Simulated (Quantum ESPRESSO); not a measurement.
# Te on Mg(0001), fcc start, 2x2 cell: photoemission fingerprints, part 5 of 6

Aim: how the adsorbate changes the work function, the valence spectrum and the core levels in Te on Mg(0001), fcc start, 2x2 cell.

Quantum ESPRESSO 7.5; DFT, PBE, plane waves, ultrasoft GBRV pseudopotentials, scalar-relativistic.

So far, work function, upper face (eV): step 2 (the clean face: planar potential) 3.76; step 6 (17 atoms, operation self-consistent run) 4.64.

## 8. Bands by layer

The bands are solved at chosen points on the fixed potential, and their plane-wave coefficients give each state's weight in the small cell's zone.

Contents of bands.in:

```
&control
  calculation = 'bands'
  prefix = 'pes'
  outdir = './tmp'
  pseudo_dir = './pp'
  verbosity = 'high'
  tefield = .true.
  dipfield = .true.
/
&system
  ibrav = 0
  nat = 17
  ntyp = 2
  ecutwfc = 40.0
  ecutrho = 200.0
  occupations = 'smearing'
  nbnd = 107
  smearing = 'fd'
  degauss = 0.00367
  edir = 3
  emaxpos = 0.98
  eopreg = 0.04
  eamp = 0.0
/
&electrons
  conv_thr = 1e-07
  mixing_beta = 0.3
  electron_maxstep = 120
  mixing_mode = 'local-TF'
  diago_full_acc = .true.
/
ATOMIC_SPECIES
Te 127.6000 te_pbe_v1.uspp.F.UPF
Mg 24.3050 mg_pbe_v1.4.uspp.F.UPF
CELL_PARAMETERS angstrom
 6.380000140 0.000000000 0.000000000
 3.190000070 5.525239620 0.000000000
 0.000000000 0.000000000 24.534998720
ATOMIC_POSITIONS crystal
Te 0.166980960 0.166667090 0.705921720
Mg -0.003162580 -0.003200950 0.621845870
Mg 0.506601220 -0.003281650 0.621787140
Mg -0.003203140 0.506482640 0.621816460
Mg 0.499991120 0.499999740 0.620991580
Mg 0.833801110 0.333096520 0.515974080
Mg 0.333095960 0.333101680 0.515961260
Mg 0.833371680 0.833333220 0.515940360
Mg 0.333093370 0.833801610 0.515967660
Mg 0.000000000 0.000000000 0.411453030
Mg 0.500000000 0.000000000 0.411453030
Mg 0.000000000 0.500000000 0.411453030
Mg 0.500000000 0.500000000 0.411453030
Mg 0.833333330 0.333333330 0.305685760
Mg 0.333333330 0.333333330 0.305685760
Mg 0.833333330 0.833333330 0.305685760
Mg 0.333333330 0.833333330 0.305685760
K_POINTS crystal
37
 0.33333333 -0.33333333 0.00000000 1
 0.25000000 -0.37500000 0.00000000 1
 0.16666667 -0.41666667 0.00000000 1
 0.08333333 -0.45833333 0.00000000 1
 0.00000000 0.50000000 0.00000000 1
 -0.08333333 0.45833333 0.00000000 1
 ! [... 29 more points ...]
 0.25000000 0.50000000 0.00000000 1
 0.29166667 -0.41666667 0.00000000 1
```

Command:

```console
OMP_NUM_THREADS=1 mpirun -n 8 pw.x -nk 8 -in bands.in > bands.out
```

What it wrote:

```text
[banner, memory and clock lines left out]
Program PWSCF v.7.5 starts

          URL

     Presently no symmetry can be used with electric field

     Atomic positions and unit cell read from directory:
     ./tmp/pes.save/

     G-vector sticks info

     bravais-lattice index     =            0
     lattice parameter (alat)  =      12.0565  a.u.
     unit-cell volume          =    5836.5263 (a.u.)^3
     number of atoms/cell      =           17
     number of atomic types    =            2
     number of electrons       =       166.00
     number of Kohn-Sham states=          107
     kinetic-energy cutoff     =      40.0000  Ry
     charge density cutoff     =     200.0000  Ry
     Exchange-correlation=  SLA  PW   PBX  PBC
                           (   1   4   3   4   0   0   0)

     celldm(1)=  12.056453  celldm(2)=   0.000000  celldm(3)=   0.000000
     celldm(4)=   0.000000  celldm(5)=   0.000000  celldm(6)=   0.000000

     crystal axes: (cart. coord. in units of alat)
               a(1) = (   1.000000   0.000000   0.000000 )
               a(2) = (   0.500000   0.866025   0.000000 )
               a(3) = (   0.000000   0.000000   3.845611 )

     reciprocal axes: (cart. coord. in units 2 pi/alat)
               b(1) = (  1.000000 -0.577351  0.000000 )
               b(2) = (  0.000000  1.154701  0.000000 )
               b(3) = (  0.000000  0.000000  0.260037 )

     PseudoPot. # 1 for Te read from file:
     ./pp/te_pbe_v1.uspp.F.UPF
     Pseudo is Ultrasoft + core correction, Zval =  6.0
     Generated by new atomic code, or converted to UPF format
     Using radial grid of  891 points,  5 beta functions with:
                l(1) =   0
                l(2) =   0
                l(3) =   1
                l(4) =   1
                l(5) =   2
     Q(r) pseudized with  6 coefficients,  rinner =    1.800   1.800   1.800
                                                       1.800   1.800

     PseudoPot. # 2 for Mg read from file:
     ./pp/mg_pbe_v1.4.uspp.F.UPF
     Pseudo is Ultrasoft, Zval = 10.0
     Generated by new atomic code, or converted to UPF format
     Using radial grid of  821 points,  7 beta functions with:
                l(1) =   0
                l(2) =   0
                l(3) =   0
                l(4) =   1
                l(5) =   1
                l(6) =   2
                l(7) =   2
     Q(r) pseudized with  8 coefficients,  rinner =    1.200   1.200   1.200
                                                       1.200   1.200

     atomic species   valence    mass     pseudopotential
     Te                6.00   127.60000     Te( 1.00)
     Mg               10.00    24.30500     Mg( 1.00)

     No symmetry found

                                    s                        frac. trans.

      isym =  1     identity

 cryst.   s( 1) = (     1          0          0      )
                  (     0          1          0      )
                  (     0          0          1      )

 cart.    s( 1) = (  1.0000000  0.0000000  0.0000000 )
                  (  0.0000000  1.0000000  0.0000000 )
                  (  0.0000000  0.0000000  1.0000000 )

   Cartesian axes

     site n.     atom                  positions (alat units)
         1        Te     tau(   1) = (   0.2503145   0.1443379   2.7147003  )
         2        Mg     tau(   2) = (  -0.0047631  -0.0027721   2.3913773  )
         3        Mg     tau(   3) = (   0.5049604  -0.0028420   2.3911515  )
         4        Mg     tau(   4) = (   0.2500382   0.4386266   2.3912642  )
         5        Mg     tau(   5) = (   0.7499910   0.4330123   2.3880921  )
         6        Mg     tau(   6) = (   1.0003494   0.2884699   1.9842356  )
         7        Mg     tau(   7) = (   0.4996468   0.2884744   1.9841863  )
         8        Mg     tau(   8) = (   1.2500383   0.7216874   1.9841059  )
         9        Mg     tau(   9) = (   0.7499942   0.7220930   1.9842109  )
        10        Mg     tau(  10) = (   0.0000000   0.0000000   1.5822883  )
        11        Mg     tau(  11) = (   0.5000000   0.0000000   1.5822883  )
        12        Mg     tau(  12) = (   0.2500000   0.4330125   1.5822883  )
        13        Mg     tau(  13) = (   0.7500000   0.4330125   1.5822883  )
        14        Mg     tau(  14) = (   1.0000000   0.2886750   1.1755485  )
        15        Mg     tau(  15) = (   0.5000000   0.2886750   1.1755485  )
        16        Mg     tau(  16) = (   1.2500000   0.7216875   1.1755485  )
        17        Mg     tau(  17) = (   0.7500000   0.7216875   1.1755485  )

   Crystallographic axes

     site n.     atom                  positions (cryst. coord.)
         1        Te     tau(   1) = (  0.1669810  0.1666671  0.7059217  )
[...]
10        Mg     tau(  10) = (  0.0000000  0.0000000  0.4114530  )
        11        Mg     tau(  11) = (  0.5000000  0.0000000  0.4114530  )
        12        Mg     tau(  12) = ( -0.0000000  0.5000000  0.4114530  )
        13        Mg     tau(  13) = (  0.5000000  0.5000000  0.4114530  )
        14        Mg     tau(  14) = (  0.8333333  0.3333333  0.3056858  )
        15        Mg     tau(  15) = (  0.3333333  0.3333333  0.3056858  )
        16        Mg     tau(  16) = (  0.8333333  0.8333333  0.3056858  )
        17        Mg     tau(  17) = (  0.3333333  0.8333333  0.3056858  )

     number of k points=    37  Fermi-Dirac smearing, width (Ry)=  0.0037
                       cart. coord. in units 2pi/alat
        k(    1) = (   0.3333333  -0.5773505   0.0000000), wk =   0.0540541
        k(    2) = (   0.2500000  -0.5773505   0.0000000), wk =   0.0540541
        k(    3) = (   0.1666667  -0.5773505   0.0000000), wk =   0.0540541
        k(    4) = (   0.0833333  -0.5773505   0.0000000), wk =   0.0540541
        k(    5) = (   0.0000000   0.5773505   0.0000000), wk =   0.0540541
        k(    6) = (  -0.0833333   0.5773505   0.0000000), wk =   0.0540541
        k(    7) = (  -0.1666667   0.5773505   0.0000000), wk =   0.0540541
        k(    8) = (  -0.2500000   0.5773505   0.0000000), wk =   0.0540541
        k(    9) = (  -0.3333333   0.5773505   0.0000000), wk =   0.0540541
        k(   10) = (  -0.4166667   0.5773505   0.0000000), wk =   0.0540541
        k(   11) = (   0.5000000   0.0000000   0.0000000), wk =   0.0540541
        k(   12) = (   0.4166667  -0.0000000   0.0000000), wk =   0.0540541
        k(   13) = (   0.3333333   0.0000000   0.0000000), wk =   0.0540541
        k(   14) = (   0.2500000   0.0000000   0.0000000), wk =   0.0540541
        k(   15) = (   0.1666667  -0.0000000   0.0000000), wk =   0.0540541
        k(   16) = (   0.0833333   0.0000000   0.0000000), wk =   0.0540541
[...]
Dense  grid:   278573 G-vectors     FFT dimensions: (  60,  60, 216)

     Smooth grid:   199621 G-vectors     FFT dimensions: (  50,  50, 192)

     Dynamical RAM for                 wfc:      40.71 MB

     Dynamical RAM for     wfc (w. buffer):      40.71 MB

     Dynamical RAM for           str. fact:       8.50 MB

     Dynamical RAM for           local pot:       0.00 MB

     Dynamical RAM for          nlocal pot:     120.61 MB

     Dynamical RAM for                qrad:       3.03 MB

     Dynamical RAM for          rho,v,vnew:      30.55 MB

     Dynamical RAM for           G-vectors:      17.46 MB

     Dynamical RAM for          h,s,v(r/c):       2.10 MB

     Dynamical RAM for          <psi|beta>:       0.52 MB

     Dynamical RAM for                 psi:      81.42 MB

     Dynamical RAM for                hpsi:      81.42 MB

     Dynamical RAM for                spsi:      81.42 MB

     Dynamical RAM for      wfcinit/wfcrot:      81.68 MB

     Dynamical RAM for           addusdens:     121.14 MB

     The potential is recalculated from file :
     ./tmp/pes.save/charge-density

     negative rho (up, down):  1.355E-04 0.000E+00

     Adding external electric field

     Computed dipole along edir(3) :
        Elec. dipole         -0.4561 Ry au,         -1.1593 Debye
        Ion. dipole          -0.4568 Ry au,         -1.1611 Debye
        Dipole               -0.3338 Ry au,         -0.8485 Debye
        Dipole field         -0.0007 Ry au,

        Potential amp.        0.0640 Ry
        Total length         44.5099 bohr

     Starting wfcs are   84 randomized atomic wfcs +   23 random wfcs

     Band Structure Calculation
     Davidson diagonalization with overlap

     Computing kpt #:     1  of     5 on this pool
     c_bands:  1 eigenvalues not converged

     Computing kpt #:     2  of     5 on this pool

     Computing kpt #:     3  of     5 on this pool

     Computing kpt #:     4  of     5 on this pool

     Computing kpt #:     5  of     5 on this pool

     ethr =  6.02E-11,  avg # of iterations = 48.7

     End of band structure calculation

          k = 0.3333-0.5774 0.0000 ( 24912 PWs)   bands (ev):

   -75.9393 -75.8884 -75.8844 -75.8844 -75.8837 -75.7756 -75.7749 -75.7742
   -75.7105 -75.6326 -75.6217 -75.6217 -75.6210 -75.5889 -75.5886 -75.5880
   -42.7293 -42.6981 -42.6980 -42.6794 -42.6747 -42.6747 -42.6735 -42.6488
   -42.6487 -42.6453 -42.6453 -42.6442 -42.6364 -42.6363 -42.6353 -42.5623
   -42.5604 -42.5567 -42.5552 -42.5521 -42.5507 -42.5268 -42.5239 -42.5189
   -42.4833 -42.4794 -42.4794 -42.4073 -42.4035 -42.4033 -42.3976 -42.3969
   -42.3959 -42.3945 -42.3942 -42.3930 -42.3860 -42.3859 -42.3837 -42.3646
   -42.3644 -42.3628 -42.3599 -42.3589 -42.3588 -42.3549 -42.3543 -42.3492
   -10.2861  -4.7504  -4.7317  -4.7065  -4.0145  -4.0006  -3.9408  -2.8954
    -2.8840  -2.8605  -1.7517  -1.7168  -1.5138  -0.4510  -0.3920  -0.1543
     0.0056   0.0106   0.1247   0.6774   0.6791   0.7172   1.2166   1.3937
     1.6051   2.4511   2.5174   2.5720   3.2553   3.2924   3.3181   4.2255
     4.2575   4.2951   4.5167   4.5291   4.5400   4.7682   4.7786   4.9091
     4.9388   4.9842   5.1523

          k = 0.2500-0.5774 0.0000 ( 24948 PWs)   bands (ev):

   -75.9393 -75.8884 -75.8845 -75.8843 -75.8837 -75.7756 -75.7749 -75.7742
   -75.7105 -75.6326 -75.6218 -75.6216 -75.6210 -75.5889 -75.5886 -75.5880
   -42.7293 -42.6981 -42.6980 -42.6794 -42.6749 -42.6746 -42.6735 -42.6500
[...]
4.8643   4.9462   5.1603

          k = 0.1667-0.5774 0.0000 ( 24928 PWs)   bands (ev):

[...]
4.7842   5.0022   5.0788

          k = 0.0833-0.5774 0.0000 ( 24952 PWs)   bands (ev):

[...]
4.7146   4.8129   4.9721

          k = 0.0000 0.5774 0.0000 ( 24994 PWs)   bands (ev):

[...]
4.6724   4.7121   4.9650

          k =-0.0833 0.5774 0.0000 ( 24952 PWs)   bands (ev):

[...]
4.7146   4.8129   4.9721

          k =-0.1667 0.5774 0.0000 ( 24928 PWs)   bands (ev):

[...]
4.7842   5.0022   5.0788

          k =-0.2500 0.5774 0.0000 ( 24948 PWs)   bands (ev):

[...]
4.8643   4.9462   5.1603

          k =-0.3333 0.5774 0.0000 ( 24912 PWs)   bands (ev):

[...]
4.9388   4.9842   5.1523

          k =-0.4167 0.5774 0.0000 ( 24944 PWs)   bands (ev):

[...]
4.9656   4.9874   5.1905

          k = 0.5000 0.0000 0.0000 ( 24936 PWs)   bands (ev):

[...]
4.7741   5.0639   5.1012

          k = 0.4167-0.0000 0.0000 ( 24942 PWs)   bands (ev):

[...]
4.8232   4.8985   5.0007

          k = 0.3333 0.0000 0.0000 ( 24928 PWs)   bands (ev):

[...]
4.7565   4.8028   4.9793

          k = 0.2500 0.0000 0.0000 ( 24914 PWs)   bands (ev):

[...]
4.7312   4.9015   5.0407

          k = 0.1667-0.0000 0.0000 ( 24862 PWs)   bands (ev):

[...]
4.8670   4.9833   5.2278

          k = 0.0833 0.0000 0.0000 ( 24867 PWs)   bands (ev):

[...]
4.6006   4.7385   5.3593

          k = 0.0000 0.0000 0.0000 ( 24873 PWs)   bands (ev):

[...]
k = 0.0714-0.0412 0.0000 ( 24871 PWs)   bands (ev):

[...]
k = 0.1429-0.0825 0.0000 ( 24895 PWs)   bands (ev):

[...]
k = 0.2143-0.1237 0.0000 ( 24933 PWs)   bands (ev):

[...]
k = 0.2857-0.1650 0.0000 ( 24941 PWs)   bands (ev):

[...]
k = 0.3571-0.2062 0.0000 ( 24965 PWs)   bands (ev):

[...]
k = 0.4286-0.2474 0.0000 ( 24949 PWs)   bands (ev):

[...]
k = 0.5000-0.2887 0.0000 ( 24994 PWs)   bands (ev):

[...]
k =-0.4286 0.2474 0.0000 ( 24949 PWs)   bands (ev):

[...]
k =-0.3571 0.2062 0.0000 ( 24965 PWs)   bands (ev):

[...]
k =-0.2857 0.1650 0.0000 ( 24941 PWs)   bands (ev):

[...]
k =-0.2143 0.1237 0.0000 ( 24933 PWs)   bands (ev):

[...]
k =-0.1429 0.0825 0.0000 ( 24895 PWs)   bands (ev):

[...]
k =-0.0714 0.0412 0.0000 ( 24871 PWs)   bands (ev):

[...]
4.5618   4.7426   5.3576

          k = 0.0417 0.0722 0.0000 ( 24867 PWs)   bands (ev):

[...]
4.6005   4.7385   5.3593

          k = 0.0833 0.1443 0.0000 ( 24862 PWs)   bands (ev):

[...]
4.8670   4.9832   5.2278

          k = 0.1250 0.2165 0.0000 ( 24914 PWs)   bands (ev):

[...]
4.7311   4.9014   5.0408

          k = 0.1667 0.2887 0.0000 ( 24928 PWs)   bands (ev):

[...]
4.7566   4.8027   4.9795

          k = 0.2083 0.3608 0.0000 ( 24942 PWs)   bands (ev):

[...]
4.8233   4.8986   5.0006

          k = 0.2500 0.4330 0.0000 ( 24936 PWs)   bands (ev):

[...]
4.7741   5.0640   5.1012

          k = 0.2917-0.6495 0.0000 ( 24944 PWs)   bands (ev):

[...]
-42.4833 -42.4795 -42.4793 -42.4073 -42.4043 -42.4028 -42.3976 -42.3969
   -42.3959 -42.3956 -42.3942 -42.3917 -42.3865 -42.3858 -42.3833 -42.3655
   -42.3640 -42.3622 -42.3600 -42.3592 -42.3585 -42.3555 -42.3537 -42.3492
   -10.2868  -5.1037  -4.5165  -4.4982  -4.3355  -3.7867  -3.7665  -3.1790
    -2.7182  -2.6946  -1.8890  -1.6329  -1.4327  -0.6364  -0.4180  -0.3504
    -0.2153   0.0925   0.3650   0.4291   0.7724   1.0829   1.1627   1.4921
     1.6211   2.3293   2.4685   2.9278   3.0797   3.2389   3.4023   3.8571
     3.9093   4.1007   4.2170   4.3477   4.3719   4.6467   4.7725   4.8877
     4.9656   4.9874   5.1905

     XML data file, pseudopotentials, collected wavefunctions

                                        0.00s GPU  (     341 calls)
```

The job ended after 4.8 min (8 MPI ranks of Arm Neoverse V2, shared host; 39 min of CPU time).

A(k,E), total over k along the path and E. Zero: Fermi level.

Ten even steps from '_' (0.01 eV⁻¹) to '@' (3.37 eV⁻¹), each cell a mean:
```
++++++==##==::..__..::------::..__..::==--::--::::::::++++++
**##++%%**::..::..______________..::::--::------========++++
++--##%%++......::::..______..::::..__--==--::--::--======++
--++++++......____..::--------::..__....======::::::::====--
==**##--....::..______......______....::--==--::::--++**##==
@@@@**::::........______________........::----==++++----++@@
@@##--....::......::..________..::......::--------::--==##@@
@@==::::....::......::......::............--++----==++**##@@
::==--::::....::......::::::......::::....::++******++##**::
..::--::::::......::....__....::::....::::::==++**##%%++..__
..::----::::--::..................::::::..----****++::......
__..----::::....----::::..::::::--::....----==--::::....____
______==--::--..__..::::::::::....__..--::==::..____________
______..==::::--..______________..::::..==::________________
________::==::..----..______..::--::..----..________________
__________----::....----------::....----..__________________
____________--::--..__________..::----::____________________
____________..--::----::::::----::--::______________________
______________..----::::----::::--..________________________
__________________::--------==--..__________________________
______________________......________________________________
____________________________________________________________
```
Columns: k along the path (Å⁻¹) from 0 to 3.11; rows upwards: E (eV) from -7.7 to 3.18.

A(k,E), top over k along the path and E. Zero: Fermi level.

Values in eV⁻¹, 12 rows by 16 columns, each cell a mean:
```
0.53 0.51 0.51 0.21 0.15 0.15 0.21 0.17 0.11 0.18 0.31 0.31 0.31 0.29 0.38 0.49
0.40 0.54 0.27 0.12 0.18 0.21 0.16 0.19 0.23 0.14 0.27 0.32 0.29 0.30 0.39 0.41
0.68 0.50 0.21 0.19 0.11 0.11 0.17 0.14 0.08 0.16 0.21 0.35 0.33 0.37 0.46 0.65
0.67 0.30 0.19 0.15 0.18 0.14 0.09 0.11 0.18 0.15 0.20 0.32 0.33 0.31 0.43 0.69
0.46 0.35 0.24 0.18 0.16 0.19 0.23 0.22 0.16 0.20 0.19 0.31 0.50 0.52 0.51 0.49
0.40 0.38 0.31 0.33 0.22 0.19 0.19 0.19 0.20 0.24 0.30 0.40 0.51 0.60 0.51 0.39
0.17 0.44 0.40 0.25 0.28 0.32 0.33 0.33 0.32 0.25 0.36 0.51 0.58 0.43 0.31 0.17
0.09 0.13 0.37 0.31 0.29 0.13 0.07 0.08 0.19 0.31 0.34 0.24 0.05 0.06 0.08 0.08
0.04 0.03 0.11 0.31 0.21 0.26 0.28 0.28 0.21 0.28 0.24 0.05 0.03 0.03 0.03 0.04
0.01 0.01 0.02 0.10 0.24 0.26 0.22 0.24 0.27 0.18 0.06 0.02 0.01 0.01 0.01 0.01
0.01 0.01 0.01 0.01 0.06 0.13 0.16 0.14 0.11 0.03 0.01 0.01 0.01 0.01 0.01 0.01
0.00 0.00 0.00 0.01 0.01 0.02 0.03 0.02 0.01 0.01 0.01 0.00 0.00 0.00 0.00 0.00
```
Columns: k along the path (Å⁻¹) from 0 to 3.11; rows upwards: E (eV) from -7.7 to 3.18.

A(k,E), middle over k along the path and E. Zero: Fermi level.

Ten even steps from '0' (0.00 eV⁻¹) to '9' (1.50 eV⁻¹), each cell a mean:
```
333354100000110000122111111233
553452000000000001121211223244
424641001100000010033212122434
233511000011111000013221111332
236200100000000000112322123453
475110010000000001101223432245
862001001100000010001222212247
821100100011011100000332223359
231110010001110001000143333762
022111000000000000011134577410
012210110000000001111126541000
002111011110001111002131100000
000311200011111000121220000000
000131121000000001102200000000
000022102210000121013100000000
000003210122222100131000000000
000000311000000011320000000000
000000142211111213200000000000
000000013311111242000000000000
000000000244444310000000000000
000000000001110000000000000000
000000000000000000000000000000
```
Columns: k along the path (Å⁻¹) from 0 to 3.11; rows upwards: E (eV) from -7.7 to 3.18.

A(k,E), bottom over k along the path and E. Zero: Fermi level.

Values in eV⁻¹, 12 rows by 16 columns, each cell a mean:
```
0.77 0.76 0.88 0.32 0.21 0.21 0.34 0.29 0.15 0.30 0.48 0.41 0.61 0.59 0.66 0.70
0.65 1.12 0.51 0.15 0.28 0.34 0.26 0.29 0.36 0.20 0.46 0.52 0.50 0.48 0.53 0.63
0.84 0.68 0.25 0.23 0.14 0.15 0.25 0.21 0.11 0.18 0.33 0.72 0.45 0.51 0.71 0.83
1.37 0.41 0.31 0.24 0.22 0.16 0.09 0.11 0.21 0.21 0.31 0.45 0.50 0.43 0.54 1.34
0.46 0.35 0.23 0.28 0.28 0.24 0.30 0.28 0.23 0.31 0.22 0.42 0.81 0.88 1.03 0.60
0.12 0.42 0.26 0.25 0.22 0.24 0.19 0.21 0.24 0.22 0.25 0.33 0.75 0.76 0.32 0.06
0.03 0.30 0.37 0.21 0.25 0.33 0.36 0.35 0.31 0.20 0.28 0.44 0.17 0.07 0.04 0.02
0.01 0.05 0.41 0.33 0.29 0.11 0.09 0.09 0.18 0.31 0.40 0.27 0.03 0.02 0.02 0.01
0.01 0.01 0.15 0.46 0.29 0.32 0.34 0.34 0.26 0.41 0.38 0.05 0.01 0.01 0.01 0.01
0.01 0.01 0.02 0.21 0.47 0.46 0.39 0.42 0.48 0.39 0.09 0.01 0.01 0.01 0.01 0.01
0.00 0.01 0.01 0.02 0.17 0.38 0.43 0.41 0.33 0.06 0.01 0.01 0.01 0.00 0.00 0.00
0.00 0.00 0.01 0.01 0.02 0.04 0.08 0.06 0.03 0.01 0.01 0.00 0.00 0.00 0.00 0.00
```
Columns: k along the path (Å⁻¹) from 0 to 3.11; rows upwards: E (eV) from -7.7 to 3.18.

[end of part 5 of 6]

[Logs are printed without paths, hosts, clocks, repeated set-up lines and the standing remarks that a program may print on its own settings, such as how far it seeks lower states.]

[Hosts, paths, dates, database ids (printed as entryN), source tags and the programs' standing remarks are cut or masked in the printed files.]

[Maps of the electrostatic potential energy from the unnamed code leave out the sawtooth potential of an applied field or a dipole correction, so their vacuum need not be flat; work functions include it.]
